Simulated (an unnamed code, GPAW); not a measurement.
# Screening of a field by 2H-TiBr2 bilayer, 3R (AB), part 2 of 3

Aim: the dipole that a field along the normal induces in 2H-TiBr2 bilayer, 3R (AB).

GPAW 26.7.0 and the unnamed code; unnamed-code plane waves; layer without images along its normal, relaxation of atoms and in-plane cell, with D3(BJ) dispersion (the session's first sound run).

So far. Step 2 (Relaxing the atoms): The relaxation lowered the energy of the cell by 0.616 eV.

**3. The slab's potential**

With the geometry fixed, the planar mean of the potential gives the vacuum level on each side.

This step: GPAW, PAW setups; slab in vacuum (GPAW 26.7.0).

The cell differs from the one that the last finished run ended in (c 44.407 → 27.989 Å).

Contents of run.py:

```python
import json
import numpy as np
from ase import Atoms
from gpaw import GPAW, PW

slab = Atoms(
    ['Br', 'Ti', 'Br', 'Br', 'Ti', 'Br'],
    positions=[
        [0.00000, 1.97425, 9.00000],
        [0.00000, -0.00000, 10.69380],
        [0.00000, 1.97425, 12.38218],
        [1.70975, 0.98713, 15.60623],
        [0.00000, 1.97425, 17.29471],
        [1.70975, 0.98713, 18.98860]],
    cell=[[3.4195, -0.0, 0.0], [-1.70975, 2.96138, -0.0], [0.0, -0.0, 27.9886]],
    pbc=[True, True, False])

slab.calc = GPAW(mode=PW(400), xc='PBE', kpts={'size': (9, 9, 1), 'gamma': True},
                 occupations={'name': 'fermi-dirac', 'width': 0.05}, nbands='140%',
                 convergence={'density': 1e-05}, maxiter=200,
                 poissonsolver={'dipolelayer': 'xy'},
                 symmetry={'tolerance': 1e-3}, txt='slab.txt')
result = {}
energy = slab.get_potential_energy()
fermi = slab.calc.get_fermi_level()
v = slab.calc.get_electrostatic_potential().mean((0, 1)) - fermi
n = slab.calc.get_pseudo_density().mean((0, 1))
L = slab.cell[2, 2]
z = np.arange(len(v)) * L / len(v)
low, high = slab.positions[:, 2].min(), slab.positions[:, 2].max()
below, above = np.interp([low - 6.8, high + 6.8], z, v)
slopes = [np.interp(x, z, np.gradient(v, z)) for x in (low - 6.8, high + 6.8)]
eps = np.array([[slab.calc.get_eigenvalues(k, s) for k in range(len(slab.calc.get_ibz_k_points()))]
                for s in range(slab.calc.get_number_of_spins())]) - fermi
top, bottom = eps[eps < 0].max(), eps[eps > 0].min()
dipole = slab.get_dipole_moment()[2]
print(f'energy {energy:.4f} eV, Fermi level {fermi:.4f} eV, dipole {dipole:.5f} e A')
print(f'potential 6.8 A off the faces, from the Fermi level: lower {below:.4f} eV, upper {above:.4f} eV')
print(f'slope of the potential there: lower {slopes[0]:.5f}, upper {slopes[1]:.5f} eV/A')
print(f'nearest levels on the mesh: {top:.4f} and {bottom:.4f} eV')
print('magnetic moment', round(slab.get_magnetic_moment(), 3))
result.update(energy=energy, fermi=fermi, dipole=dipole, below=below, above=above, slopes=slopes, edges=[top, bottom],
              z=z.tolist(), v=v.tolist(), n=n.tolist(), positions=slab.positions.tolist(),
              forces=slab.get_forces(apply_constraint=False).tolist(), moments=slab.get_magnetic_moments().tolist())
json.dump(result, open('result.json', 'w'))
```

Started as:

```sh
> OMP_NUM_THREADS=1 OPENBLAS_NUM_THREADS=1 python run.py
```

The program printed:

```text
energy -26.3529 eV, Fermi level 1.4460 eV, dipole 0.00157 e A
potential 6.8 A off the faces, from the Fermi level: lower 3.5127 eV, upper 3.4826 eV
slope of the potential there: lower 0.00002, upper -0.00002 eV/A
nearest levels on the mesh: -0.3225 and 0.3856 eV
magnetic moment 0.0
```

Numbers from this step:

```
dipole along the normal                    : 0.001574 e·Å
levels nearest the Fermi level on the mesh : -0.3225, 0.3856 eV from the Fermi level
upper work function                        : 3.483 eV
lower work function                        : 3.513 eV
upper ionisation energy                    : 3.805 eV
```

The electrostatic potential energy of an electron (without an applied field's), less the Fermi level, planar mean oscillates, so the rows of the table below give means over windows of 1 Å about each position, cut where the curve ends. Its maxima inside the range that stand out by 2 % of the span (Å: eV): 9.8: -4.60, 11.5: -4.70, 14.0: 2.83, 16.5: -4.72, 18.1: -4.63. Its minima: 9.0: -17.6, 10.7: -14.9, 12.3: -17.5, 15.7: -17.6, 17.3: -14.9, 19.0: -17.6.

Electrostatic potential energy of an electron (without an applied field's), less the Fermi level, planar mean against z; means over each step:

z (Å), electrostatic potential energy of an electron (without an applied field's), less the Fermi level, planar mean (eV) and a bar from the least value:
```
        0        3.5 ##############################
        1        3.5 ##############################
        2        3.5 ##############################
        3        3.5 ##############################
        4        3.5 ##############################
        5        3.5 ##############################
        6        3.5 ##############################
        7        3.4 ##############################
        8        0.3 ########################
        9      -13.4 
       10       -7.3 ###########
       11      -10.6 #####
       12      -11.1 ####
       13       -5.3 ##############
       14        2.5 ############################
       15       -5.6 ##############
       16      -11.0 ####
       17      -10.7 #####
       18       -7.3 ###########
       19      -13.4 
       20        0.3 ########################
       21        3.3 ##############################
       22        3.5 ##############################
       23        3.5 ##############################
       24        3.5 ##############################
       25        3.5 ##############################
       26        3.5 ##############################
       27        3.5 ##############################
```

The pseudo valence density, planar mean oscillates, so the rows of the table below give means over windows of 1 Å about each position, cut where the curve ends. Its maxima inside the range that stand out by 2 % of the span (Å: e/Å³): 9.3: 0.438, 10.8: 1.20, 12.0: 0.440, 16.0: 0.440, 17.2: 1.20, 18.7: 0.438. Its minima: 10.0: 0.340, 11.6: 0.349, 14.1: 0.0377, 16.4: 0.349, 18.0: 0.340.

The pseudo valence density, planar mean by z; means over each step:

z (Å), pseudo valence density, planar mean (e/Å³) and a bar:
```
        5       0.00 
        6       0.00 
        7       0.01 
        8       0.15 ######
        9       0.40 ###############
       10       0.51 ###################
       11       0.79 ##############################
       12       0.40 ###############
       13       0.28 ###########
       14       0.06 ##
       15       0.28 ###########
       16       0.40 ###############
       17       0.80 ##############################
       18       0.50 ###################
       19       0.40 ###############
       20       0.15 ######
       21       0.01 
       22       0.00 
       23       0.00
```

Force by atom:

```csv
atom,x (eV/Å),y (eV/Å),z (eV/Å),size
Br1,0.000,0.000,-0.156,0.156
Ti2,0.000,0.000,-0.051,0.051
Br3,0.000,0.000,0.043,0.043
Br4,0.000,0.000,-0.043,0.043
Ti5,0.000,0.000,0.051,0.051
Br6,0.000,0.000,0.156,0.156
```

The layer is gapped, so the Fermi level lies somewhere inside the gap, set by smearing and numerics, and these work functions are no property of the material; the band edges below the vacuum level are. The potential is flat to 1.9e-5 eV/Å where it is read, so the vacuum is wide enough. The geometry is the other program's minimum (found with a dispersion term); here the largest force on a free atom is 0.16 eV/Å.

**4. Field on**

A uniform field along the normal polarises the slab; the atoms stay fixed, so this is the electronic response alone.

Changes to run.py since step 3:

```diff
@@ -4,2 +4,3 @@
 from gpaw import GPAW, PW
+from gpaw.external import ConstantElectricField
 
@@ -21,2 +22,3 @@
                  poissonsolver={'dipolelayer': 'xy'},
+                 external=ConstantElectricField(-0.2, [0, 0, 1]),
                  symmetry={'tolerance': 1e-3}, txt='slab.txt')
```

The program printed:

```text
energy -26.3641 eV, Fermi level 1.4580 eV, dipole -0.11681 e A
potential 6.8 A off the faces, from the Fermi level: lower 2.4431 eV, upper 4.5312 eV
slope of the potential there: lower -0.00013, upper -0.00016 eV/A
nearest levels on the mesh: -0.2132 and 0.2955 eV
magnetic moment 0.0
```

Numbers from this step:

```yaml
dipole_along_the_normal: -0.1168 e·Å
levels_nearest_the_fermi_level_on_the_mesh: -0.2132, 0.2955 eV from the Fermi level
potential_below_the_slab_the_applied_field_s_own_ramp_left_out: 2.443 eV from the Fermi level
potential_above_the_slab_the_applied_field_s_own_ramp_left_out: 4.531 eV from the Fermi level
```

The electrostatic potential energy of an electron (without an applied field's), less the Fermi level, planar mean oscillates, so the rows of the table below give means over windows of 1 Å about each position, cut where the curve ends. Its maxima inside the range that stand out by 2 % of the span (Å: eV): 9.8: -5.30, 11.5: -5.10, 14.0: 2.82, 16.5: -4.35, 18.1: -3.96, 26.2: 4.53. Its minima: 9.0: -18.4, 10.7: -15.5, 12.3: -17.8, 15.7: -17.3, 17.3: -14.4, 19.0: -16.8.

Table of electrostatic potential energy of an electron (without an applied field's), less the Fermi level, planar mean by z; means over each step:

z (Å), electrostatic potential energy of an electron (without an applied field's), less the Fermi level, planar mean (eV) and a bar from the least value:
```
        0        2.8 ###########################
        1        2.4 ###########################
        2        2.4 ###########################
        3        2.4 ###########################
        4        2.4 ###########################
        5        2.4 ###########################
        6        2.4 ###########################
        7        2.3 ##########################
        8       -0.7 ######################
        9      -14.3 
       10       -8.0 ##########
       11      -11.1 #####
       12      -11.5 ####
       13       -5.5 ##############
       14        2.5 ###########################
       15       -5.4 ##############
       16      -10.8 ######
       17      -10.2 ######
       18       -6.6 ############
       19      -12.6 ###
       20        1.3 #########################
       21        4.4 ##############################
       22        4.5 ##############################
       23        4.5 ##############################
       24        4.5 ##############################
       25        4.5 ##############################
       26        4.5 ##############################
       27        4.5 ##############################
```

Force by atom:

```csv
atom,x (eV/Å),y (eV/Å),z (eV/Å),size
Br1,0.000,0.000,-0.140,0.140
Ti2,0.000,0.000,-0.082,0.082
Br3,0.000,0.000,0.057,0.057
Br4,0.000,0.000,-0.030,0.030
Ti5,0.000,0.000,0.021,0.021
Br6,0.000,0.000,0.174,0.174
```

The dipole is now -0.117 e Å, against 0.0016 in the run without a field.

**5. Field on**

Changes to run.py since step 4:

```diff
@@ -22,3 +22,3 @@
                  poissonsolver={'dipolelayer': 'xy'},
-                 external=ConstantElectricField(-0.2, [0, 0, 1]),
+                 external=ConstantElectricField(-0.1, [0, 0, 1]),
                  symmetry={'tolerance': 1e-3}, txt='slab.txt')
```

The program printed:

```text
energy -26.3556 eV, Fermi level 1.4537 eV, dipole -0.05734 e A
potential 6.8 A off the faces, from the Fermi level: lower 2.9779 eV, upper 4.0029 eV
slope of the potential there: lower -0.00006, upper -0.00009 eV/A
nearest levels on the mesh: -0.2672 and 0.3481 eV
magnetic moment 0.0
```

Numbers from this step:

- dipole along the normal: -0.05734 e·Å
- levels nearest the Fermi level on the mesh: -0.2672, 0.3481 eV from the Fermi level
- potential below the slab, the applied field's own ramp left out: 2.978 eV from the Fermi level
- potential above the slab, the applied field's own ramp left out: 4.003 eV from the Fermi level

The electrostatic potential energy of an electron (without an applied field's), less the Fermi level, planar mean oscillates, so the rows of the table below give means over windows of 1 Å about each position, cut where the curve ends. Its maxima inside the range that stand out by 2 % of the span (Å: eV): 9.8: -4.95, 11.5: -4.90, 14.0: 2.82, 16.5: -4.54, 18.1: -4.30. Its minima: 9.0: -18.0, 10.7: -15.2, 12.3: -17.7, 15.7: -17.5, 17.3: -14.7, 19.0: -17.2.

Electrostatic potential energy of an electron (without an applied field's), less the Fermi level, planar mean against z; means over each step:

```csv
z (Å),"electrostatic potential energy of an electron (without an applied field's), less the Fermi level, planar mean (eV)"
0,3.17
1,2.98
2,2.98
3,2.98
4,2.98
5,2.98
6,2.97
7,2.84
8,-0.230
9,-13.8
10,-7.63
11,-10.8
12,-11.3
13,-5.39
14,2.50
15,-5.51
16,-10.9
17,-10.5
18,-6.95
19,-13.0
20,0.824
21,3.86
22,4.00
23,4.00
24,4.00
25,4.00
26,4.00
27,4.00
```

Force by atom:

```csv
atom,x (eV/Å),y (eV/Å),z (eV/Å),size
Br1,0.000,0.000,-0.147,0.147
Ti2,0.000,0.000,-0.067,0.067
Br3,0.000,0.000,0.050,0.050
Br4,0.000,0.000,-0.036,0.036
Ti5,0.000,0.000,0.036,0.036
Br6,0.000,0.000,0.165,0.165
```

The dipole is now -0.0573 e Å, against 0.0016 in the run without a field.

**6. Field on**

Changes to run.py since step 5:

```diff
@@ -22,3 +22,3 @@
                  poissonsolver={'dipolelayer': 'xy'},
-                 external=ConstantElectricField(-0.1, [0, 0, 1]),
+                 external=ConstantElectricField(-0.05, [0, 0, 1]),
                  symmetry={'tolerance': 1e-3}, txt='slab.txt')
```

The program printed:

```text
energy -26.3535 eV, Fermi level 1.4496 eV, dipole -0.02780 e A
potential 6.8 A off the faces, from the Fermi level: lower 3.2457 eV, upper 3.7426 eV
slope of the potential there: lower -0.00002, upper -0.00005 eV/A
nearest levels on the mesh: -0.2943 and 0.3709 eV
magnetic moment 0.0
```

The electrostatic potential energy of an electron (without an applied field's), less the Fermi level, planar mean oscillates, so the rows of the table below give means over windows of 1 Å about each position, cut where the curve ends. Its maxima inside the range that stand out by 2 % of the span (Å: eV): 9.8: -4.77, 11.5: -4.80, 14.0: 2.83, 16.5: -4.63, 18.1: -4.46. Its minima: 9.0: -17.8, 10.7: -15.0, 12.3: -17.6, 15.7: -17.5, 17.3: -14.8, 19.0: -17.4.

Electrostatic potential energy of an electron (without an applied field's), less the Fermi level, planar mean against z; means over each step:

```csv
z (Å),"electrostatic potential energy of an electron (without an applied field's), less the Fermi level, planar mean (eV)"
0,3.34
1,3.25
2,3.25
3,3.25
4,3.25
5,3.25
6,3.24
7,3.11
8,0.0216
9,-13.6
10,-7.47
11,-10.7
12,-11.2
13,-5.36
14,2.51
15,-5.53
16,-11.0
17,-10.6
18,-7.11
19,-13.2
20,0.580
21,3.60
22,3.74
23,3.74
24,3.74
25,3.74
26,3.74
27,3.74
```

**7. In a field**

Changes to run.py since step 6:

```diff
@@ -22,3 +22,3 @@
                  poissonsolver={'dipolelayer': 'xy'},
-                 external=ConstantElectricField(-0.05, [0, 0, 1]),
+                 external=ConstantElectricField(0.05, [0, 0, 1]),
                  symmetry={'tolerance': 1e-3}, txt='slab.txt')
```

The program printed:

```text
energy -26.3536 eV, Fermi level 1.4460 eV, dipole 0.03116 e A
potential 6.8 A off the faces, from the Fermi level: lower 3.7761 eV, upper 3.2191 eV
slope of the potential there: lower 0.00005, upper 0.00003 eV/A
nearest levels on the mesh: -0.3231 and 0.3860 eV
magnetic moment 0.0
```

The electrostatic potential energy of an electron (without an applied field's), less the Fermi level, planar mean oscillates, so the rows of the table below give means over windows of 1 Å about each position, cut where the curve ends. Its maxima inside the range that stand out by 2 % of the span (Å: eV): 9.8: -4.43, 11.5: -4.60, 14.0: 2.83, 16.5: -4.82, 18.1: -4.80. Its minima: 9.0: -17.4, 10.7: -14.8, 12.3: -17.5, 15.7: -17.6, 17.3: -15.1, 19.0: -17.8.

Table of electrostatic potential energy of an electron (without an applied field's), less the Fermi level, planar mean by z; means over each step:

```csv
z (Å),"electrostatic potential energy of an electron (without an applied field's), less the Fermi level, planar mean (eV)"
0,3.67
1,3.78
2,3.78
3,3.78
4,3.78
5,3.78
6,3.77
7,3.63
8,0.519
9,-13.2
10,-7.14
11,-10.5
12,-11.1
13,-5.29
14,2.51
15,-5.59
16,-11.1
17,-10.8
18,-7.44
19,-13.6
20,0.0896
21,3.09
22,3.21
23,3.22
24,3.22
25,3.22
26,3.22
27,3.22
```

**8. In a field**

Changes to run.py since step 7:

```diff
@@ -22,3 +22,3 @@
                  poissonsolver={'dipolelayer': 'xy'},
-                 external=ConstantElectricField(0.05, [0, 0, 1]),
+                 external=ConstantElectricField(0.1, [0, 0, 1]),
                  symmetry={'tolerance': 1e-3}, txt='slab.txt')
```

The program printed:

```text
energy -26.3559 eV, Fermi level 1.4494 eV, dipole 0.06063 e A
potential 6.8 A off the faces, from the Fermi level: lower 4.0365 eV, upper 2.9526 eV
slope of the potential there: lower 0.00009, upper 0.00006 eV/A
nearest levels on the mesh: -0.2948 and 0.3718 eV
magnetic moment 0.0
```

The dipole is now 0.0606 e Å, against 0.0016 in the run without a field.

**9. In a field**

Changes to run.py since step 8:

```diff
@@ -22,3 +22,3 @@
                  poissonsolver={'dipolelayer': 'xy'},
-                 external=ConstantElectricField(0.1, [0, 0, 1]),
+                 external=ConstantElectricField(0.2, [0, 0, 1]),
                  symmetry={'tolerance': 1e-3}, txt='slab.txt')
```

The program printed:

```text
energy -26.3649 eV, Fermi level 1.4559 eV, dipole 0.11990 e A
potential 6.8 A off the faces, from the Fermi level: lower 4.5608 eV, upper 2.4174 eV
slope of the potential there: lower 0.00016, upper 0.00014 eV/A
nearest levels on the mesh: -0.2411 and 0.3236 eV
magnetic moment 0.0
```

The dipole is now 0.120 e Å, against 0.0016 in the run without a field.

(Continued in part 3 of 3.)

[Logs are printed without paths, hosts, clocks, repeated set-up lines and the standing remarks that a program may print on its own settings, such as how far it seeks lower states.]

[Hosts, paths, dates, database ids (printed as entryN), source tags and the programs' standing remarks are cut or masked in the printed files.]
